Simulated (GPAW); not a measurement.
**The basis that the transmission of CO in line between two Cu chains needs**

How well does CO in line between two Cu chains conduct at low bias, and how far do basis and functional move the answer?

Method: GPAW LCAO, PAW setups; Landauer transmission from Green's functions with principal layers (ASE), zero bias, in GPAW 26.7.0.

## Step 1: The starting structure

The cell holds 12 atoms: 10 Cu, 1 C and 1 O. Cell: a = 9.000 Å, b = 9.000 Å, c = 25.213 Å, α = 90.0°, β = 90.0°, γ = 90.0°. Regions: left lead, 5 atoms (5 Cu); channel, 2 atoms (1 C and 1 O); right lead, 5 atoms (5 Cu). Vacuum lies along a and b. The structure is stacked along c, and the current runs across the ab planes.

As a file:

```cif
data_structure
_symmetry_space_group_name_H-M 'P 1'
_symmetry_Int_Tables_number 1
_cell_length_a 9.0000
_cell_length_b 9.0000
_cell_length_c 25.2129
_cell_angle_alpha 90.000
_cell_angle_beta 90.000
_cell_angle_gamma 90.000
_cell_volume 2042.24
loop_
_atom_site_label
_atom_site_type_symbol
_atom_site_fract_x
_atom_site_fract_y
_atom_site_fract_z
_atom_site_occupancy
Cu1 Cu 0.50000 0.50000 0.04561 1
Cu2 Cu 0.50000 0.50000 0.13683 1
Cu3 Cu 0.50000 0.50000 0.22806 1
Cu4 Cu 0.50000 0.50000 0.31928 1
Cu5 Cu 0.50000 0.50000 0.41050 1
C6 C 0.50000 0.50000 0.47918 1
O7 O 0.50000 0.50000 0.52519 1
Cu8 Cu 0.50000 0.50000 0.58950 1
Cu9 Cu 0.50000 0.50000 0.68072 1
Cu10 Cu 0.50000 0.50000 0.77194 1
Cu11 Cu 0.50000 0.50000 0.86317 1
Cu12 Cu 0.50000 0.50000 0.95439 1
```

## Step 2: GPAW, dzp

Localised orbitals split the wire into layers that couple to their neighbours alone, which is what the Green's function method needs; double zeta with polarisation is the usual level for numbers.

Contents of run.py:

```python
import json
import numpy as np
from ase import Atoms
from ase.transport.calculators import TransportCalculator
from gpaw import GPAW, FermiDirac
from gpaw.lcao.tools import get_lcao_hamiltonian
from scipy.linalg import eigh

# The junction with lead layers at both ends, along the third cell vector
device = Atoms(
    ['Cu', 'Cu', 'Cu', 'Cu', 'Cu', 'C', 'O', 'Cu', 'Cu', 'Cu', 'Cu', 'Cu'],
    positions=[
        [4.50000, 4.50000, 1.15000],
        [4.50000, 4.50000, 3.45000],
        [4.50000, 4.50000, 5.75000],
        [4.50000, 4.50000, 8.05000],
        [4.50000, 4.50000, 10.35000],
        [4.50000, 4.50000, 12.08150],
        [4.50000, 4.50000, 13.24150],
        [4.50000, 4.50000, 14.86290],
        [4.50000, 4.50000, 17.16290],
        [4.50000, 4.50000, 19.46290],
        [4.50000, 4.50000, 21.76290],
        [4.50000, 4.50000, 24.06290]],
    cell=[[9.0, 0.0, 0.0], [0.0, 9.0, 0.0], [0.0, 0.0, 25.2129]],
    pbc=True)

# One principal layer of the lead: the first 3 atoms of the device
lead = Atoms(
    ['Cu', 'Cu', 'Cu'],
    positions=[
        [4.50000, 4.50000, 1.15000],
        [4.50000, 4.50000, 3.45000],
        [4.50000, 4.50000, 5.75000]],
    cell=[[9.0, 0.0, 0.0], [0.0, 9.0, 0.0], [0.0, 0.0, 6.9]],
    pbc=True)

settings = dict(mode='lcao', basis='dzp', xc='PBE', h=0.18,
                occupations=FermiDirac(0.1), maxiter=250,
                mixer=dict(beta=0.1, nmaxold=8, weight=100.0),
                convergence=dict(density=0.0001))
energies = np.arange(-2, 2 + 1e-9, 0.05)
eta = 0.0001
n1, n2 = 1, 1
# k and -k transmit alike, so half of the mesh across the current serves
mesh = [(i, j) for i in range(n1) for j in range(n2) if (i, j) <= (-i % n1, -j % n2)]
weights = np.array([1 if (i, j) == (-i % n1, -j % n2) else 2 for i, j in mesh]) / (n1 * n2)

# [... helper functions left out ...]
fermi_lead = ground_state(lead, (1, 1, 16), 'lead.txt')
fermi_device = ground_state(device, (1, 1, 3), 'device.txt')
# [... loop over the mesh left out, but for ...]
        # Shift the lead onto the potential of the device's first layer
        shift = ((H[:, 0, 0] - H0[:, 0, 0]) / S0[0, 0]).real.mean()
# [...]
kT = 8.617333e-5 * 300
bias = [0.1, 0.2, 0.5, 1.0, 1.5, 2.0]
# [... integrals and printing left out ...]
```

Run with:

```sh
> OMP_NUM_THREADS=1 OPENBLAS_NUM_THREADS=1 python run.py
```

The log of the run:

```text
basis functions: device 176, principal layer 45
Fermi level: lead -3.6823 eV, device -3.2955 eV; lead shifted by -0.0107 eV
largest coupling past the next layer 4.59e-05 eV, largest misfit of the first layer 0.094 eV
  E-E_F (eV)   T (one spin)  [channel counts left out]
    -2.000    2.5782e-03
    -1.950    3.3740e-03
    -1.900    4.2464e-03
    -1.850    5.1955e-03
    -1.800    6.2239e-03
    -1.750    7.3369e-03
    -1.700    9.9340e-03
    -1.650    1.4820e-02
    -1.600    2.2275e-02
    -1.550    3.0778e-02
    -1.500    3.8018e-02
    -1.450    4.3162e-02
    -1.400    4.7143e-02
    -1.350    5.0907e-02
    -1.300    5.6300e-02
    -1.250    6.9130e-02
[...]
1.650    2.8303e-02
     1.700    2.8152e-02
     1.750    2.8004e-02
     1.800    2.7861e-02
     1.850    2.7720e-02
     1.900    2.7582e-02
     1.950    2.7445e-02
     2.000    2.7310e-02
conductance at 300 K: 0.041342 G0 a cell; thermopower 6.373 uV/K
current from the zero-bias T(E) at 0.1 V: 0.32126 uA
current from the zero-bias T(E) at 0.2 V: 0.65088 uA
current from the zero-bias T(E) at 0.5 V: 1.8999 uA
current from the zero-bias T(E) at 1.0 V: 4.4859 uA
current from the zero-bias T(E) at 1.5 V: 7.1085 uA
current from the zero-bias T(E) at 2.0 V: 9.364 uA
```

The job ended after 70 s (1 thread of Intel Xeon Platinum 8375C at 2.90GHz (Ice Lake), shared host; peak memory 1.2 GiB).

This run has no spin polarisation, although Cu can carry a moment.

Numbers from this step:

```yaml
conductance: 0.04134 G₀
largest_coupling_past_the_next_principal_layer: 4.59e-5 eV
largest_misfit_of_the_first_principal_layer: 0.09409 eV
shift_that_aligns_the_lead: -0.01071 eV
basis_functions_of_the_junction: 176
basis_functions_of_a_principal_layer: 45
transmission_at_the_fermi_level_one_spin: 0.04111
```

One spin. Table of transmission, zone mean by energy, zero at the Fermi level:

energy (eV), transmission, zone mean and a bar:
```
    -2.00      0.003 
    -1.85      0.005 #
    -1.70      0.010 ##
    -1.60      0.022 ######
    -1.45      0.043 ############
    -1.30      0.056 ################
    -1.15      0.073 ####################
    -1.05      0.073 ####################
    -0.90      0.082 #######################
    -0.75      0.096 ###########################
    -0.60      0.105 ##############################
    -0.55      0.106 ##############################
    -0.50      0.105 ##############################
    -0.35      0.097 ############################
    -0.20      0.090 #########################
    -0.05      0.043 ############
     0.00      0.041 ###########
     0.05      0.040 ###########
     0.20      0.037 ##########
     0.35      0.035 #########
     0.50      0.034 #########
     0.60      0.033 #########
     0.75      0.032 #########
     0.90      0.031 ########
     1.05      0.031 ########
     1.15      0.030 ########
     1.30      0.030 ########
     1.45      0.029 ########
     1.60      0.028 ########
     1.70      0.028 #######
     1.85      0.028 #######
     2.00      0.027 #######
```

Not self-consistent under bias; the bias window is split evenly. The current through one cell, from the zero-bias transmission by bias:

| bias (V) | current through one cell, from the zero-bias transmission (μA) |
| --- | --- |
| 0.100 | 0.321 |
| 0.200 | 0.651 |
| 0.500 | 1.90 |
| 1.000 | 4.49 |
| 1.500 | 7.11 |
| 2.000 | 9.36 |

Table of transmission of the three most open eigenchannels by energy, zero at the Fermi level:

| energy (eV) | channel 1 | channel 2 = channel 3 |
| --- | --- | --- |
| -2.00 | 0.00258 | 0 |
| -1.90 | 0.00425 | 0 |
| -1.80 | 0.00622 | 0 |
| -1.70 | 0.00854 | 7.0e-4 |
| -1.55 | 0.0129 | 0.00895 |
| -1.45 | 0.0167 | 0.0132 |
| -1.35 | 0.0224 | 0.0142 |
| -1.25 | 0.0392 | 0.0150 |
| -1.15 | 0.0393 | 0.0166 |
| -1.05 | 0.0344 | 0.0193 |
| -0.90 | 0.0324 | 0.0249 |
| -0.80 | 0.0343 | 0.0286 |
| -0.70 | 0.0383 | 0.0308 |
| -0.60 | 0.0435 | 0.0308 |
| -0.50 | 0.0478 | 0.0288 |
| -0.40 | 0.0492 | 0.0258 |
| -0.25 | 0.0459 | 0.0222 |
| -0.15 | 0.0463 | 0.00451 |
| -0.05 | 0.0426 | 3.4e-12 |
| 0.00 | 0.0411 | 0 |
| 0.05 | 0.0399 | 0 |
| 0.15 | 0.0379 | 0 |
| 0.25 | 0.0364 | 0 |
| 0.40 | 0.0348 | 0 |
| 0.50 | 0.0339 | 0 |
| 0.60 | 0.0331 | 0 |
| 0.70 | 0.0324 | 0 |
| 0.80 | 0.0318 | 0 |
| 0.90 | 0.0313 | 0 |
| 1.05 | 0.0306 | 0 |
| 1.15 | 0.0301 | 0 |
| 1.25 | 0.0297 | 0 |
| 1.35 | 0.0293 | 0 |
| 1.45 | 0.0290 | 0 |
| 1.55 | 0.0286 | 0 |
| 1.70 | 0.0282 | 0 |
| 1.80 | 0.0279 | 0 |
| 1.90 | 0.0276 | 0 |
| 2.00 | 0.0273 | 0 |

Couplings past the next layer reach 4.6e-5 eV, small enough to drop; the matrix elements of the cell's first layer differ from the bulk lead's by up to 0.094 eV. That layer keeps its own values in the calculation, and only beyond it is the lead taken as perfect. The Fermi levels of lead and junction count from different zeros of potential, one for each periodic cell; with both set to zero, the small remaining shift is what aligns them. By hand: G = 0.04134 × 77.48 μS = 3.20 μS, a resistance of 312 kΩ; at 0.1 V a linear junction would pass 0.320 μA, and the integral over the bias window gives 0.321 μA.

## Step 3: GPAW, szp: basis = "szp(dzp)"

The second zeta is dropped, the polarisation orbitals stay.

Changes to run.py since step 2:

```diff
@@ -37,3 +37,3 @@
 
-settings = dict(mode='lcao', basis='dzp', xc='PBE', h=0.18,
+settings = dict(mode='lcao', basis='szp(dzp)', xc='PBE', h=0.18,
                 occupations=FermiDirac(0.1), maxiter=250,
```

The log of the run:

```text
basis functions: device 108, principal layer 27
Fermi level: lead -3.7196 eV, device -3.4252 eV; lead shifted by 0.0071 eV
largest coupling past the next layer 4.61e-05 eV, largest misfit of the first layer 0.094 eV
  E-E_F (eV)   T (one spin)  [channel counts left out]
    -2.000    3.7982e-03
    -1.950    4.6380e-03
    -1.900    5.5570e-03
    -1.850    6.5580e-03
    -1.800    7.6442e-03
    -1.750    8.8199e-03
    -1.700    1.1051e-02
    -1.650    1.4104e-02
    -1.600    1.7960e-02
    -1.550    2.2815e-02
    -1.500    2.8312e-02
    -1.450    3.3692e-02
    -1.400    3.8395e-02
    -1.350    4.2843e-02
    -1.300    4.7791e-02
    -1.250    5.9100e-02
[...]
1.650    3.1904e-02
     1.700    3.1671e-02
     1.750    3.1449e-02
     1.800    3.1239e-02
     1.850    3.1038e-02
     1.900    3.0849e-02
     1.950    3.0670e-02
     2.000    3.0501e-02
conductance at 300 K: 0.048081 G0 a cell; thermopower 8.119 uV/K
current from the zero-bias T(E) at 0.1 V: 0.37485 uA
current from the zero-bias T(E) at 0.2 V: 0.77113 uA
current from the zero-bias T(E) at 0.5 V: 2.4484 uA
current from the zero-bias T(E) at 1.0 V: 5.7111 uA
current from the zero-bias T(E) at 1.5 V: 8.5717 uA
current from the zero-bias T(E) at 2.0 V: 10.865 uA
```

Elapsed: 74 s, on 1 thread; peak memory 1.2 GiB.

This step gave:

- conductance: 0.04808 G₀
- largest coupling past the next principal layer: 4.61e-5 eV
- largest misfit of the first principal layer: 0.09357 eV
- shift that aligns the lead: 0.007095 eV
- basis functions of the junction: 108
- basis functions of a principal layer: 27
- transmission at the Fermi level (one spin): 0.04760

One spin. Transmission, zone mean against energy, zero at the Fermi level:

| energy (eV) | transmission, zone mean |
| --- | --- |
| -2.00 | 0.00380 |
| -1.90 | 0.00556 |
| -1.80 | 0.00764 |
| -1.70 | 0.0111 |
| -1.55 | 0.0228 |
| -1.45 | 0.0337 |
| -1.35 | 0.0428 |
| -1.25 | 0.0591 |
| -1.15 | 0.0625 |
| -1.05 | 0.0660 |
| -0.90 | 0.0779 |
| -0.80 | 0.0900 |
| -0.70 | 0.102 |
| -0.60 | 0.113 |
| -0.50 | 0.120 |
| -0.40 | 0.127 |
| -0.30 | 0.134 |
| -0.25 | 0.133 |
| -0.15 | 0.0926 |
| -0.05 | 0.0491 |
| 0.00 | 0.0476 |
| 0.05 | 0.0463 |
| 0.15 | 0.0443 |
| 0.25 | 0.0428 |
| 0.40 | 0.0410 |
| 0.50 | 0.0400 |
| 0.60 | 0.0391 |
| 0.70 | 0.0381 |
| 0.80 | 0.0374 |
| 0.90 | 0.0366 |
| 1.05 | 0.0355 |
| 1.15 | 0.0348 |
| 1.25 | 0.0341 |
| 1.35 | 0.0335 |
| 1.45 | 0.0329 |
| 1.55 | 0.0324 |
| 1.70 | 0.0317 |
| 1.80 | 0.0312 |
| 1.90 | 0.0308 |
| 2.00 | 0.0305 |

Not self-consistent under bias; the bias window is split evenly. The current through one cell, from the zero-bias transmission by bias:

| bias (V) | current through one cell, from the zero-bias transmission (μA) |
| --- | --- |
| 0.100 | 0.375 |
| 0.200 | 0.771 |
| 0.500 | 2.45 |
| 1.000 | 5.71 |
| 1.500 | 8.57 |
| 2.000 | 10.9 |

Transmission of the three most open eigenchannels against energy, zero at the Fermi level:

| energy (eV) | channel 1 | channel 2 = channel 3 |
| --- | --- | --- |
| -2.000 | 0.00380 | 0 |
| -1.800 | 0.00764 | 0 |
| -1.600 | 0.0130 | 0.00250 |
| -1.400 | 0.0208 | 0.00881 |
| -1.200 | 0.0386 | 0.0111 |
| -1.000 | 0.0350 | 0.0169 |
| -0.800 | 0.0368 | 0.0266 |
| -0.600 | 0.0481 | 0.0322 |
| -0.400 | 0.0521 | 0.0373 |
| -0.200 | 0.0552 | 0.0348 |
| 0.000 | 0.0476 | 4.1e-12 |
| 0.200 | 0.0435 | 0 |
| 0.400 | 0.0410 | 0 |
| 0.600 | 0.0391 | 0 |
| 0.800 | 0.0374 | 0 |
| 1.000 | 0.0359 | 0 |
| 1.200 | 0.0345 | 0 |
| 1.400 | 0.0332 | 0 |
| 1.600 | 0.0321 | 0 |
| 1.800 | 0.0312 | 0 |
| 2.000 | 0.0305 | 0 |

The conductance, 0.0481 G₀, lies 16 % above that of the dzp run.

## Step 4: Minimal basis

The minimal basis is the cheapest rung: no second zeta and no polarisation.

Changes to run.py since step 3:

```diff
@@ -37,3 +37,3 @@
 
-settings = dict(mode='lcao', basis='szp(dzp)', xc='PBE', h=0.18,
+settings = dict(mode='lcao', basis='sz(dzp)', xc='PBE', h=0.18,
                 occupations=FermiDirac(0.1), maxiter=250,
```

The log of the run:

```text
basis functions: device 68, principal layer 18
Fermi level: lead -3.5176 eV, device -3.1693 eV; lead shifted by 0.0062 eV
largest coupling past the next layer 4.64e-05 eV, largest misfit of the first layer 0.053 eV
  E-E_F (eV)   T (one spin)  [channel counts left out]
    -2.000    2.0985e-02
    -1.950    2.2345e-02
    -1.900    2.3732e-02
[...]
1.950    7.3596e-02
     2.000    7.4418e-02
conductance at 300 K: 0.058063 G0 a cell; thermopower 3.697 uV/K
current from the zero-bias T(E) at 0.1 V: 0.45202 uA
current from the zero-bias T(E) at 0.2 V: 0.92433 uA
current from the zero-bias T(E) at 0.5 V: 2.776 uA
current from the zero-bias T(E) at 1.0 V: 6.0137 uA
current from the zero-bias T(E) at 1.5 V: 8.8411 uA
current from the zero-bias T(E) at 2.0 V: 11.639 uA
```

Elapsed: 62 s, on 1 thread; peak memory 1.1 GiB.

Numbers from this step:

* conductance: 0.05806 G₀
* largest coupling past the next principal layer: 4.64e-5 eV
* largest misfit of the first principal layer: 0.05296 eV
* shift that aligns the lead: 0.006177 eV
* basis functions of the junction: 68
* basis functions of a principal layer: 18
* transmission at the Fermi level (one spin): 0.05764

One spin. Transmission, zone mean against energy, zero at the Fermi level:

energy (eV), transmission, zone mean and a bar from the least value:
```
    -2.00      0.021 
    -1.90      0.024 #
    -1.80      0.027 ##
    -1.70      0.031 ###
    -1.55      0.039 #####
    -1.45      0.048 #######
    -1.35      0.058 ##########
    -1.25      0.066 #############
    -1.15      0.075 ###############
    -1.05      0.081 #################
    -0.90      0.084 ##################
    -0.80      0.084 ##################
    -0.70      0.084 ##################
    -0.60      0.086 ##################
    -0.50      0.093 ####################
    -0.40      0.105 ########################
    -0.25      0.128 ##############################
    -0.15      0.099 ######################
    -0.05      0.058 ##########
     0.00      0.058 ##########
     0.05      0.057 ##########
     0.15      0.057 ##########
     0.25      0.058 ##########
     0.40      0.058 ##########
     0.50      0.058 ##########
     0.60      0.059 ###########
     0.70      0.060 ###########
     0.80      0.060 ###########
     0.90      0.061 ###########
     1.05      0.062 ############
     1.15      0.063 ############
     1.25      0.064 ############
     1.35      0.065 ############
     1.45      0.067 #############
     1.55      0.068 #############
     1.70      0.070 ##############
     1.80      0.071 ##############
     1.90      0.073 ###############
     2.00      0.074 ###############
```

The conductance, 0.0581 G₀, lies 40 % above that of the dzp run.

## Step 5: RPBE in the dzp basis: xc = "RPBE"

Back in the dzp basis, the functional changes from PBE to RPBE, to set the spread between functionals beside that between bases.

Changes to run.py since step 4:

```diff
@@ -37,3 +37,3 @@
 
-settings = dict(mode='lcao', basis='sz(dzp)', xc='PBE', h=0.18,
+settings = dict(mode='lcao', basis='dzp', xc='RPBE', h=0.18,
                 occupations=FermiDirac(0.1), maxiter=250,
```

The log of the run:

```text
basis functions: device 176, principal layer 45
Fermi level: lead -3.5229 eV, device -3.1355 eV; lead shifted by -0.0147 eV
largest coupling past the next layer 5.01e-05 eV, largest misfit of the first layer 0.092 eV
  E-E_F (eV)   T (one spin)  [channel counts left out]
    -2.000    2.5453e-03
    -1.950    3.3356e-03
    -1.900    4.2030e-03
[...]
1.950    2.7317e-02
     2.000    2.7160e-02
conductance at 300 K: 0.041178 G0 a cell; thermopower 5.613 uV/K
current from the zero-bias T(E) at 0.1 V: 0.31961 uA
current from the zero-bias T(E) at 0.2 V: 0.64409 uA
current from the zero-bias T(E) at 0.5 V: 1.8531 uA
current from the zero-bias T(E) at 1.0 V: 4.4061 uA
current from the zero-bias T(E) at 1.5 V: 7.039 uA
current from the zero-bias T(E) at 2.0 V: 9.3091 uA
```

Elapsed: 75 s, on 1 thread; peak memory 1.2 GiB.

This step gave:

* conductance: 0.04118 G₀
* largest coupling past the next principal layer: 5.01e-5 eV
* largest misfit of the first principal layer: 0.09221 eV
* shift that aligns the lead: -0.01469 eV
* basis functions of the junction: 176
* basis functions of a principal layer: 45
* transmission at the Fermi level (one spin): 0.04102

The conductance, 0.0412 G₀, lies 0.4 % below that of the dzp run.

## Step 6: The ladder

Times are for 1 thread of Intel Xeon Platinum 8375C at 2.90GHz (Ice Lake), shared host. The runs compared:

| no. | run | conductance (G₀) | time | memory (GiB) |
| --- | --- | --- | --- | --- |
| 1 | dzp | 0.04134 | 70 s | 1.2 |
| 2 | szp | 0.04808 | 74 s | 1.2 |
| 3 | sz | 0.05806 | 62 s | 1.1 |
| 4 | dzp RPBE | 0.04118 | 75 s | 1.2 |

## Step 7: Comparison

The curves are compared point by point over the common energies.

This step: comparison of transmission and cost over codes and levels (GPAW 26.7.0).

Ladder, by row:

| step | code | T at the Fermi level (sum over the listed spins) | conductance (G0) | r.m.s. T(E) from the first | wall time (s) | peak memory (GiB) | threads |
| --- | --- | --- | --- | --- | --- | --- | --- |
| dzp | GPAW | 0.04111 | 0.04134 | 0 | 70.17 | 1.19 | 1 |
| szp | GPAW | 0.0476 | 0.04808 | 0.01151 | 73.82 | 1.17 | 1 |
| sz | GPAW | 0.05764 | 0.05806 | 0.02606 | 62.19 | 1.12 | 1 |
| dzp-RPBE | GPAW | 0.04102 | 0.04118 | 0.00127 | 74.94 | 1.18 | 1 |

Transmission, zone mean, sum over the listed spins against energy, zero at the Fermi level:

| energy (eV) | dzp | szp | sz | dzp-RPBE |
| --- | --- | --- | --- | --- |
| -2.00 | 0.00258 | 0.00380 | 0.0210 | 0.00255 |
| -1.85 | 0.00520 | 0.00656 | 0.0252 | 0.00515 |
| -1.70 | 0.00993 | 0.0111 | 0.0310 | 0.00986 |
| -1.50 | 0.0380 | 0.0283 | 0.0432 | 0.0390 |
| -1.35 | 0.0509 | 0.0428 | 0.0578 | 0.0511 |
| -1.20 | 0.0723 | 0.0608 | 0.0703 | 0.0745 |
| -1.05 | 0.0731 | 0.0660 | 0.0808 | 0.0743 |
| -0.90 | 0.0823 | 0.0779 | 0.0840 | 0.0831 |
| -0.70 | 0.0999 | 0.102 | 0.0839 | 0.101 |
| -0.55 | 0.106 | 0.116 | 0.0888 | 0.106 |
| -0.40 | 0.101 | 0.127 | 0.105 | 0.0994 |
| -0.25 | 0.0904 | 0.133 | 0.128 | 0.0877 |
| -0.10 | 0.0443 | 0.0509 | 0.0583 | 0.0442 |
| 0.00 | 0.0411 | 0.0476 | 0.0576 | 0.0410 |
| 0.10 | 0.0388 | 0.0453 | 0.0574 | 0.0387 |
| 0.25 | 0.0364 | 0.0428 | 0.0575 | 0.0363 |
| 0.40 | 0.0348 | 0.0410 | 0.0580 | 0.0346 |
| 0.55 | 0.0335 | 0.0395 | 0.0587 | 0.0333 |
| 0.70 | 0.0324 | 0.0381 | 0.0596 | 0.0323 |
| 0.90 | 0.0313 | 0.0366 | 0.0613 | 0.0312 |
| 1.05 | 0.0306 | 0.0355 | 0.0623 | 0.0305 |
| 1.20 | 0.0299 | 0.0345 | 0.0637 | 0.0298 |
| 1.35 | 0.0293 | 0.0335 | 0.0653 | 0.0293 |
| 1.50 | 0.0288 | 0.0327 | 0.0671 | 0.0287 |
| 1.70 | 0.0282 | 0.0317 | 0.0698 | 0.0281 |
| 1.85 | 0.0277 | 0.0310 | 0.0720 | 0.0276 |
| 2.00 | 0.0273 | 0.0305 | 0.0744 | 0.0272 |

[end of part 1 of 2]

[Logs are printed without paths, hosts, clocks, repeated set-up lines and the standing remarks that a program may print on its own settings, such as how far it seeks lower states.]

[Hosts, paths, dates, database ids (printed as entryN), source tags and the programs' standing remarks are cut or masked in the printed files.]
